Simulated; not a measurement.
**Simulated STM of V monolayer on W(100), started ferromagnetic**

Wanted: filled- and empty-state images of V monolayer on W(100), started ferromagnetic.

Calculated with an electronic-structure code; plane-wave DFT, PBE, built-in PAW, in the first sound run; inputs show where later runs differ.

## Step 1: Starting point

The cell holds 12 atoms: 10 W and 2 V. Its edges and angles: a = 4.469 Å, b = 4.469 Å, c = 24.847 Å, α = 90.0°, β = 90.0°, γ = 90.0°. Vacuum lies along c.

## Step 2: Relaxation

The structure is relaxed first, because levels and dipoles at a surface follow the positions of the outer atoms.

The input, input.yaml:

```yaml
crystal:
  lattice:
    - [4.4689148571, 0.0, 0.0]
    - [0.0, 4.4689148571, 0.0]
    - [0.0, 0.0, 24.8473333333]
  atoms:
    - { symbol: W, position: [0.0, 0.5, 0.3420890236] }
    - { symbol: W, position: [0.5, 0.0, 0.3420890236] }
    - { symbol: W, position: [0.0, 0.0, 0.4056773363] }
    - { symbol: W, position: [0.5, 0.5, 0.4056773363] }
    - { symbol: W, position: [0.0, 0.5, 0.4692656489] }
    - { symbol: W, position: [0.5, 0.0, 0.4692656489] }
    - { symbol: W, position: [0.0, 0.0, 0.5328539615] }
    - { symbol: W, position: [0.5, 0.5, 0.5328539615] }
    - { symbol: W, position: [0.0, 0.5, 0.5964422742] }
    - { symbol: W, position: [0.5, 0.0, 0.5964422742] }
    - { symbol: V, position: [0.0, 0.0, 0.6579109764], spin: 3.0 }
    - { symbol: V, position: [0.5, 0.5, 0.6579109764], spin: 3.0 }
magnetization:
  spin_polarized: true
kpoints:
  mp_grid: { grid: [6, 6, 1] }
hamiltonian:
  xc: pbe
scf:
  occupations: { method: fermi_dirac, width: 0.1 }
  convergence: { dr2_threshold: 1.0e-08 }
efield:
  axis: 3
  dipole_correction: true
  ramp_position: 0.97
  ramp_width: 0.06
relax:
  f_tol: 0.015
  max_steps: 90
  constraints: [{ sites: [0, 1, 2, 3] }]
output:
  write_potential: true
  write_density: true
  volumetric_format: npy
```

Run with:

```console
> dft run input.yaml --threads 4 --pin off --max-ram 6144MiB --backend cpu --events-out ev --progress --plain --runs-dir out
```

Numbers of over 12 decimals in the logs are rounded to 6 here.

Output:

```text
Engine: dft, aarch64-unknown-linux-gnu
Pseudopotentials: kind: paw
Pseudopotential: W, paw, valence charge 14, recommended cutoff 420 eV (normal), W.paw
Pseudopotential: V, paw, valence charge 13, recommended cutoff 420 eV (normal), V.paw
Functional definition: PBE
  parameter kappa = 0.804
  parameter beta = 0.066725
  exchange = pbe_x(kappa = kappa, mu = beta*pi^2/3)
  correlation = pbe_c(beta = beta)
Crystal: 12 atoms, lattice volume = 496.231 Å³
Basis set: ecut = 420 eV, 9795 PW (Γ), exchange–correlation on 60×60×360 points (8 copies of the dense FFT grid, shifted against one another)
Bands: 104, of which v1, the nominal top of the filled ones, is band 83 counted from 1 (82 counted from 0)
Symmetry: 16 space group operations
k-points: 10 of 36
Non-local potential: W, projectors of the file, l = 0: 3, l = 1: 2, l = 2: 2, l = 3: 1
Non-local potential: V, projectors of the file, l = 0: 3, l = 1: 2, l = 2: 3, l = 3: 1
PAW form: soft (Blöchl's): semilocal exchange-correlation on the pseudo side does not see the compensation charge
PAW one-centre angular grid: W, 590 points (default); XC on 64 Gauss nodes
PAW one-centre angular grid: V, 590 points (default); XC on 64 Gauss nodes
Initial density: superposition of atomic densities (neutral atoms: chi_scale 0, normalization atom)
Starting moments: Σ|m| = 6 μB on 2 of 12 sites
Initial wavefunctions: pseudopotential atomic-orbital guess
Functional: x = pbe(κ = 0.804, μ = 0.219515), c = pbe(β = 0.066725)
SCF iter   1: F=—  HF=-109670.447310 eV  |F-HF|=—  |Δ(HF+E_count)|=         —  Δρ=3.11e-2 (↑3.11e-2 ↓2.58e-2)  dr2=1.06e2  dr2_m=1.24e0  M=3.609 μB ∫|m|=5.055 μB  β_m=0.75  ethr=3.10e-3  p=-0.000 e·Å  D=-3.01e-7 V/Å  ΔV_dip=0.00 eV  dr2_dipole=1.80e1  V_vac-E_F(+/−)=7.06/7.06 eV  ⟨swp⟩=10.2  Hψ=10281  notcnv=0
Mixer restart at iter 1: flushing history
efield: sawtooth ramp at fractional position 0.9700 (set: `efield.ramp_position`, or a place that a band, a saddle search or an elastic batch's reference lends), width 0.0600; the density the first Hamiltonian is built on has a dipole p = -0.000 e·Å; the dipole correction subtracts the counter field D = -3.01e-7 V/Å, which shifts the + side's vacuum level by +0.00 eV against the − side's; the planar-averaged density in the ramp window peaks in size at 2.1e-6 e/Å³
preconditioner: auto → LDOS  [metal: Δε(μ)=0.004 eV  Ē_g=5.100 eV  σ=0.100 eV  W_gap=0.01  n_scr=112 (ndim 8)  ℏωp=13.9 eV  f_vac=0.529  D(μ)=10.88/eV (n_scr^D=62)]
spin=Collinear: LDOS preconditioning applied to the charge; magnetization (m = ρ↑ − ρ↓) channel mixes plain (no charge-response kernel on spin).
SCF iter   2: F=—  HF=-109665.892491 eV  |F-HF|=—  |Δ(HF+E_count)|=    4.55e0  Δρ=1.70e-2 (↑1.70e-2 ↓1.50e-2)  dr2=3.99e1  dr2_m=1.23e-1  M=3.466 μB ∫|m|=5.092 μB  β_m=0.49  ethr=3.10e-3  p=0.001 e·Å  D=3.62e-4 V/Å  ΔV_dip=-0.01 eV  dr2_dipole=5.55e0  V_vac-E_F(+/−)=5.60/5.60 eV  ⟨swp⟩=3.5  Hψ=3575  notcnv=0  defer=12
density mixer auto → msr1: a metal under ldos (density of states about μ 1.71 of a free-electron gas's, 112 screened modes)
SCF iter   3: F=—  HF=-109664.131481 eV  |F-HF|=—  |Δ(HF+E_count)|=    1.76e0  Δρ=7.02e-3 (↑5.32e-3 ↓7.02e-3)  dr2=1.19e0  dr2_m=8.92e-2  M=3.331 μB ∫|m|=4.974 μB  β_m=0.63  ethr=3.10e-3  p=0.028 e·Å  D=1.03e-2 V/Å  ΔV_dip=-0.26 eV  dr2_dipole=5.60e-1  V_vac-E_F(+/−)=3.29/3.54 eV  ⟨swp⟩=5.7  Hψ=5577  notcnv=0  defer=10
SCF iter   4: F=—  HF=-109664.333364 eV  |F-HF|=—  |Δ(HF+E_count)|=   2.02e-1  Δρ=2.12e-3 (↑2.12e-3 ↓2.06e-3)  dr2=3.84e-1  dr2_m=3.71e-3  M=3.383 μB ∫|m|=4.846 μB  β_m=0.67  ethr=7.16e-4  p=0.074 e·Å  D=2.71e-2 V/Å  ΔV_dip=-0.67 eV  dr2_dipole=3.45e-3  V_vac-E_F(+/−)=3.63/4.31 eV  ⟨swp⟩=4.3  Hψ=3501  notcnv=0
SCF iter   5: F=—  HF=-109664.349834 eV  |F-HF|=—  |Δ(HF+E_count)|=   1.65e-2  Δρ=1.15e-3 (↑1.15e-3 ↓8.80e-4)  dr2=2.71e-2  dr2_m=3.06e-3  M=3.376 μB ∫|m|=4.747 μB  β_m=0.71  ethr=2.31e-4  p=0.079 e·Å  D=2.90e-2 V/Å  ΔV_dip=-0.72 eV  dr2_dipole=1.79e-3  V_vac-E_F(+/−)=3.48/4.20 eV  ⟨swp⟩=2.1  Hψ=2699  notcnv=0
SCF iter   6: F=—  HF=-109664.365704 eV  |F-HF|=—  |Δ(HF+E_count)|=         —  Δρ=1.79e-3 (↑1.79e-3 ↓1.36e-3)  dr2=1.04e-2  dr2_m=1.11e-2  M=3.252 μB ∫|m|=4.523 μB  β_m=0.71  ethr=1.63e-5  p=0.082 e·Å  D=3.00e-2 V/Å  ΔV_dip=-0.75 eV  dr2_dipole=4.27e-3  V_vac-E_F(+/−)=3.44/4.18 eV  ⟨swp⟩=2.6  Hψ=3051  notcnv=0
SCF iter   7: F=—  HF=-109664.366618 eV  |F-HF|=—  |Δ(HF+E_count)|=   9.14e-4  Δρ=5.03e-4 (↑4.63e-4 ↓5.03e-4)  dr2=2.76e-2  dr2_m=4.56e-4  M=3.267 μB ∫|m|=4.485 μB  β_m=0.76  ethr=6.24e-6  p=0.080 e·Å  D=2.91e-2 V/Å  ΔV_dip=-0.72 eV  dr2_dipole=5.14e-3  V_vac-E_F(+/−)=3.42/4.14 eV  ⟨swp⟩=2.6  Hψ=2935  notcnv=0
SCF iter   8: F=—  HF=-109664.365476 eV  |F-HF|=—  |Δ(HF+E_count)|=   1.14e-3  Δρ=4.40e-4 (↑4.40e-4 ↓2.37e-4)  dr2=8.47e-3  dr2_m=3.98e-4  M=3.248 μB ∫|m|=4.438 μB  β_m=0.76  ethr=6.24e-6  p=0.079 e·Å  D=2.87e-2 V/Å  ΔV_dip=-0.71 eV  dr2_dipole=2.76e-3  V_vac-E_F(+/−)=3.47/4.19 eV  ⟨swp⟩=2.0  Hψ=2367  notcnv=0
SCF iter   9: F=—  HF=-109664.365066 eV  |F-HF|=—  |Δ(HF+E_count)|=   4.09e-4  Δρ=1.12e-4 (↑1.12e-4 ↓1.04e-4)  dr2=1.74e-3  dr2_m=2.96e-5  M=3.251 μB ∫|m|=4.423 μB  β_m=0.83  ethr=5.10e-6  p=0.079 e·Å  D=2.87e-2 V/Å  ΔV_dip=-0.71 eV  dr2_dipole=6.14e-4  V_vac-E_F(+/−)=3.50/4.21 eV  ⟨swp⟩=1.6  Hψ=2223  notcnv=0
SCF iter  10: F=—  HF=-109664.364974 eV  |F-HF|=—  |Δ(HF+E_count)|=   9.27e-5  Δρ=4.90e-5 (↑4.90e-5 ↓3.13e-5)  dr2=7.26e-5  dr2_m=2.10e-6  M=3.248 μB ∫|m|=4.411 μB  β_m=0.75  ethr=1.05e-6  p=0.080 e·Å  D=2.91e-2 V/Å  ΔV_dip=-0.72 eV  dr2_dipole=2.13e-5  V_vac-E_F(+/−)=3.51/4.23 eV  ⟨swp⟩=2.1  Hψ=2806  notcnv=0
SCF iter  11: F=—  HF=-109664.364974 eV  |F-HF|=—  |Δ(HF+E_count)|=   2.90e-7  Δρ=1.45e-5 (↑1.34e-5 ↓1.45e-5)  dr2=5.20e-6  dr2_m=4.55e-7  M=3.249 μB ∫|m|=4.409 μB  β_m=0.72  ethr=4.37e-8  p=0.080 e·Å  D=2.93e-2 V/Å  ΔV_dip=-0.73 eV  dr2_dipole=8.17e-7  V_vac-E_F(+/−)=3.51/4.24 eV  ⟨swp⟩=2.5  Hψ=2951  notcnv=0
SCF iter  12: F=—  HF=-109664.364975 eV  |F-HF|=—  |Δ(HF+E_count)|=   1.18e-6  Δρ=5.34e-6 (↑5.34e-6 ↓5.28e-6)  dr2=9.03e-7  dr2_m=6.99e-8  M=3.249 μB ∫|m|=4.409 μB  β_m=0.77  ethr=3.13e-9  p=0.080 e·Å  D=2.93e-2 V/Å  ΔV_dip=-0.73 eV  dr2_dipole=4.71e-7  V_vac-E_F(+/−)=3.51/4.24 eV  ⟨swp⟩=3.0  Hψ=3606  notcnv=0
[...]
preconditioner: auto → LDOS  [metal: Δε(μ)=0.040 eV  Ē_g=4.366 eV  σ=0.100 eV  W_gap=0.10  n_scr=58 (ndim 8)  ℏωp=13.9 eV  f_vac=0.540  D(μ)=11.96/eV (n_scr^D=88)]
spin=Collinear: LDOS preconditioning applied to the charge; magnetization (m = ρ↑ − ρ↓) channel mixes plain (no charge-response kernel on spin).
SCF iter   2: F=—  HF=-109664.530545 eV  |F-HF|=—  |Δ(HF+E_count)|=   2.72e-6  Δρ=9.99e-5 (↑9.92e-5 ↓9.99e-5)  dr2=7.24e-4  dr2_m=2.03e-6  M=2.688 μB ∫|m|=3.625 μB  β_m=0.32  ethr=1.14e-6  p=0.077 e·Å  D=2.80e-2 V/Å  ΔV_dip=-0.69 eV  dr2_dipole=2.39e-5  V_vac-E_F(+/−)=3.54/4.23 eV  ⟨swp⟩=1.9  Hψ=2697  notcnv=0
density mixer auto → msr1: a metal under ldos (density of states about μ 1.94 of a free-electron gas's, 112 screened modes)
SCF iter   3: F=—  HF=-109664.530498 eV  |F-HF|=—  |Δ(HF+E_count)|=   4.72e-5  Δρ=9.18e-5 (↑8.43e-5 ↓9.18e-5)  dr2=1.78e-4  dr2_m=2.22e-5  M=2.688 μB ∫|m|=3.624 μB  β_m=0.64  ethr=4.36e-7  p=0.077 e·Å  D=2.79e-2 V/Å  ΔV_dip=-0.69 eV  dr2_dipole=4.77e-6  V_vac-E_F(+/−)=3.54/4.23 eV  ⟨swp⟩=1.9  Hψ=2427  notcnv=0
SCF iter   4: F=—  HF=-109664.530510 eV  |F-HF|=—  |Δ(HF+E_count)|=   1.17e-5  Δρ=1.39e-5 (↑1.39e-5 ↓1.00e-5)  dr2=1.28e-6  dr2_m=3.74e-7  M=2.686 μB ∫|m|=3.623 μB  β_m=0.74  ethr=1.07e-7  p=0.077 e·Å  D=2.80e-2 V/Å  ΔV_dip=-0.69 eV  dr2_dipole=2.40e-7  V_vac-E_F(+/−)=3.54/4.23 eV  ⟨swp⟩=2.0  Hψ=2802  notcnv=0
SCF iter   5: F=—  HF=-109664.530511 eV  |F-HF|=—  |Δ(HF+E_count)|=   8.11e-7  Δρ=5.46e-6 (↑3.62e-6 ↓5.46e-6)  dr2=1.19e-6  dr2_m=3.52e-8  M=2.686 μB ∫|m|=3.622 μB  β_m=0.78  ethr=7.71e-10  p=0.077 e·Å  D=2.80e-2 V/Å  ΔV_dip=-0.70 eV  dr2_dipole=5.35e-7  V_vac-E_F(+/−)=3.54/4.23 eV  ⟨swp⟩=3.0  Hψ=4118  notcnv=0
SCF iter   6: F=—  HF=-109664.530511 eV  |F-HF|=—  |Δ(HF+E_count)|=   3.07e-7  Δρ=1.63e-6 (↑1.41e-6 ↓1.63e-6)  dr2=2.32e-7  dr2_m=2.84e-9  M=2.686 μB ∫|m|=3.622 μB  β_m=0.73  ethr=7.18e-10  p=0.077 e·Å  D=2.80e-2 V/Å  ΔV_dip=-0.70 eV  dr2_dipole=2.33e-8  V_vac-E_F(+/−)=3.53/4.23 eV  ⟨swp⟩=2.0  Hψ=2869  notcnv=0
SCF iter   7: F=—  HF=-109664.530511 eV  |F-HF|=—  |Δ(HF+E_count)|=   1.03e-8  Δρ=7.26e-7 (↑7.26e-7 ↓6.82e-7)  dr2=1.46e-8  dr2_m=7.48e-10  M=2.686 μB ∫|m|=3.622 μB  β_m=0.74  ethr=1.39e-10  p=0.077 e·Å  D=2.80e-2 V/Å  ΔV_dip=-0.70 eV  dr2_dipole=8.73e-11  V_vac-E_F(+/−)=3.53/4.23 eV  ⟨swp⟩=2.1  Hψ=2857  notcnv=0
SCF iter   8: F=—  HF=-109664.530511 eV  |F-HF|=—  |Δ(HF+E_count)|=   4.61e-9  Δρ=4.96e-7 (↑2.76e-7 ↓4.96e-7)  dr2=1.10e-8  dr2_m=2.81e-10  M=2.686 μB ∫|m|=3.622 μB  β_m=0.84  ethr=8.82e-12  p=0.077 e·Å  D=2.80e-2 V/Å  ΔV_dip=-0.70 eV  dr2_dipole=4.73e-9  V_vac-E_F(+/−)=3.53/4.23 eV  ⟨swp⟩=2.5  Hψ=3283  notcnv=0
SCF iter   9: F=-109664.530511 eV  HF=-109664.530511 eV  |F-HF|=3.30e-9  |Δ(HF+E_count)|=  4.95e-10  Δρ=5.09e-7 (↑5.09e-7 ↓1.60e-7)  dr2=3.60e-9  dr2_m=2.82e-10  M=2.686 μB ∫|m|=3.622 μB  ethr=6.02e-12  p=0.077 e·Å  D=2.80e-2 V/Å  ΔV_dip=-0.70 eV  dr2_dipole=3.34e-10  V_vac-E_F(+/−)=3.53/4.23 eV  ⟨swp⟩=9.1  Hψ=12015  notcnv=0
SCF 6 converged in 9 iterations: F = -109664.530511 eV  dr2 = 3.60e-9
relax step   6: F+E_penalty+E_count = -109664.53051086 eV  Δ(F+E_penalty+E_count) = -1.388e-4 eV  max|allowed force component| = 2.719e-4 eV/Å  Δτ_max = 0.0036 Å  (9 SCF iters, accepted)
NSCF: frozen V_eff on 10 k-points
the band table was solved once a step of the walk had ended and its energy, with any forces and stress, was formed, with the checks that follow a solve (9397 applications of the Hamiltonian). They found nothing against the state; the energy, forces and stress were not computed again (output.eigenvalues in the input reference)
WARN: The output density's exchange-correlation potential varies sharply where the density is thin. Do not read a vacuum level from v_tot or v_xc, or from such a field of the output density. On a cell that repeats whose density bears no net charge and no dipole along the vacuum's axis use v_es (v_loc + v_h of the components); under efield.dipole_correction with no amplitude use v_es + v_field, which holds any externa [...]
SCF converged after 9 iterations
Magnetization: 2.6859 μB (84.3430 up, 81.6570 down)
Absolute magnetization: 3.6246 μB (∫|ρ↑−ρ↓|, with the PAW one-centre terms)
Spin contamination: 0.4282 ħ² per cell (⟨S²⟩ above its minimum at these occupations)
Per-site moments (μB) at R_I (Å): [(0.00350121, 1.128864), (0.00350121, 1.128864), (0.0012932, 1.128864), (0.0012932, 1.128864), (0.026707, 1.132852), (0.026707, 1.132852), (0.027901, 1.133075), (0.027901, 1.133075), (-0.139675, 1.083405), (-0.139675, 1.083405), (1.217308, 1.083405), (1.217308, 1.083405)]
Free energy (F): -109664.530511 eV
Harris-Foulkes:  -109664.530511 eV  (|F-HF|=3.30e-9)
Internal energy: -109664.130379 eV  (E = F + TS)
E sigma→0 (E₀):  -109664.330445 eV
Entropy (-TS):   -0.400132 eV (-33.344 meV/atom)
Fermi energy:    5.754140 eV
Dipole field:    D = 0.028011 V/Å  (p = 0.076816 e·Å, saw-weighted, corrected)
Work function:   Φ+ = 3.5345 eV   Φ− = 4.2305 eV
Levels:          The Fermi level and band energies are counted from a zero that moves with the ramp; work functions are not
--- Per-component energies (eV) ---
  E_band       = -3705.611307
  E_kinetic    = 5149.959237
  E_local      = -210182.421313  (includes V_loc(G=0)·N_el)
  E_nonlocal   = -75.042582
  E_hartree    = 102875.230476
  E_xc         = -2916.446808
  E_vxc        = -2700.210116  (∫ρ·V_xc dr)
  E_paw        = -87852.777454  (= ΣΔE_a)
  E_vpaw       = -1648.460167  (= ΣTr[D̂ρ^β])
  E_aug_tail   = -0.000052  (compensation charges beyond the density's cutoff)
  E_efield     = 0.001076  (sawtooth field / dipole correction)
  E_vefield    = 0.102314  (∫n·V_field dr)
  E_ewald      = 83337.367040
  E_smearing   = -0.400132  (= −TS)
  E_closure    = 0.000000  (closes the sum)
  Σ components = -109664.530511   (vs F -109664.530511, Δ=0.00e0)
--- Forces (eV/Å), atoms counted from 1 ---
  atom   1  W      0.00000000     0.00000000     1.38865444
  atom   2  W      0.00000000     0.00000000     1.38865444
  atom   3  W     -0.00000000     0.00000000    -1.38791891
  atom   4  W     -0.00000000     0.00000000    -1.38791891
  atom   5  W      0.00000000     0.00000000    -0.00001156
  atom   6  W      0.00000000     0.00000000    -0.00001156
  atom   7  W     -0.00000000     0.00000000    -0.00020415
  atom   8  W     -0.00000000     0.00000000    -0.00020415
  atom   9  W     -0.00000000    -0.00000000    -0.00027192
  atom  10  W     -0.00000000    -0.00000000    -0.00027192
  atom  11  V      0.00000000     0.00000000    -0.00022317
  atom  12  V      0.00000000     0.00000000    -0.00022317
  max |Σ_I F_I| component: 4.95e-5 eV/Å
--- Band table (eV; the first three rows and the last of 20) ---
  k-point 0 ↑: bands = [... 79 lower, 5.4403, 5.4403, 5.4678, 5.5082, 5.5435, 6.1843, 6.1843, 6.3332, ... 17 higher]
  k-point 1 ↑: bands = [... 79 lower, 5.3316, 5.4156, 5.4634, 5.6086, 5.9546, 6.1124, 6.3733, 6.3943, ... 17 higher]
  k-point 2 ↑: bands = [... 79 lower, 5.3168, 5.4259, 5.4313, 5.4908, 5.5696, 5.7655, 5.9954, 6.0083, ... 17 higher]
  k-point 9 ↓: bands = [... 79 lower, 5.4957, 5.8630, 5.8630, 5.8949, 5.8949, 6.3737, 6.3737, 6.4428, ... 17 higher]
--- Relaxed structure (6 steps of the walk, 4 accepted, 0 SCFs on fresh bases) ---
  F+E_penalty+E_count = -109664.53051086 eV   max|allowed force component| = 2.719e-4 eV/Å
  atoms:
    - { symbol: W, position: [0.0, 0.5, 0.3420890236] }
    - { symbol: W, position: [0.5, 0.0, 0.3420890236] }
    - { symbol: W, position: [0.0, 0.0, 0.4056773363] }
    - { symbol: W, position: [0.5, 0.5, 0.4056773363] }
    - { symbol: W, position: [0, 0.5, 0.469937] }
    - { symbol: W, position: [0.5, 0, 0.469937] }
    - { symbol: W, position: [0, 0, 0.534234] }
    - { symbol: W, position: [0.5, 0.5, 0.534234] }
    - { symbol: W, position: [0, 0.5, 0.599212] }
    - { symbol: W, position: [0.5, 0, 0.599212] }
    - { symbol: V, position: [0, 0, 0.654765] }
    - { symbol: V, position: [0.5, 0.5, 0.654765] }
```

The job ended after 4.1 min (4 threads of Arm Neoverse V1, shared host; peak memory 1.7 GiB; 16 min of CPU time).

Step by step:

```csv
step,energy less that of the first step (eV),largest force component (eV/Å)
1,0.0000,1.0833
2,0.0862,1.1405
3,-0.1626,0.1519
4,-0.1654,0.0398
5,-0.1653,0.0377
6,-0.1655,0.0003
```

Relaxation steps 2, 5 were tried and not accepted.

The run keeps the 16 symmetry operations that it works with, so distortions that break them were not tested.

The atoms that moved most (Å):

```
atom     dx     dy      dz  length
 V11  0.000  0.000  -0.078   0.078
 V12  0.000  0.000  -0.078   0.078
  W9  0.000  0.000   0.069   0.069
 W10  0.000  0.000   0.069   0.069
  W7  0.000  0.000   0.034   0.034
  W8  0.000  0.000   0.034   0.034
  W5  0.000  0.000   0.017   0.017
  W6  0.000  0.000   0.017   0.017
```

This step gave:

```
energy at zero smearing        : -109664.3304 eV
total moment                   : 2.686 μB
work function, upper face      : 3.534 eV
work function, lower face      : 4.230 eV
dipole along the normal        : 0.07682 e·Å
step between the vacuum levels : -0.6960 eV
```

Site moment by atom:

| atom | site moment (μB) |
| --- | --- |
| W1 | 0.00 |
| W2 | 0.00 |
| W3 | 0.00 |
| W4 | 0.00 |
| W5 | 0.03 |
| W6 | 0.03 |
| W7 | 0.03 |
| W8 | 0.03 |
| W9 | -0.14 |
| W10 | -0.14 |
| V11 | 1.22 |
| V12 | 1.22 |

The relaxation took 6 steps and lowered the energy by 0.17 eV; the largest force on the free atoms ends at 2.7e-4 eV/Å.

The work function of the upper face is 3.53 eV.

[end of part 1 of 3]

[Logs are printed without paths, hosts, clocks, repeated set-up lines and the standing remarks that a program may print on its own settings, such as how far it seeks lower states.]

[Hosts, paths, dates, database ids (printed as entryN), source tags and the programs' standing remarks are cut or masked in the printed files.]
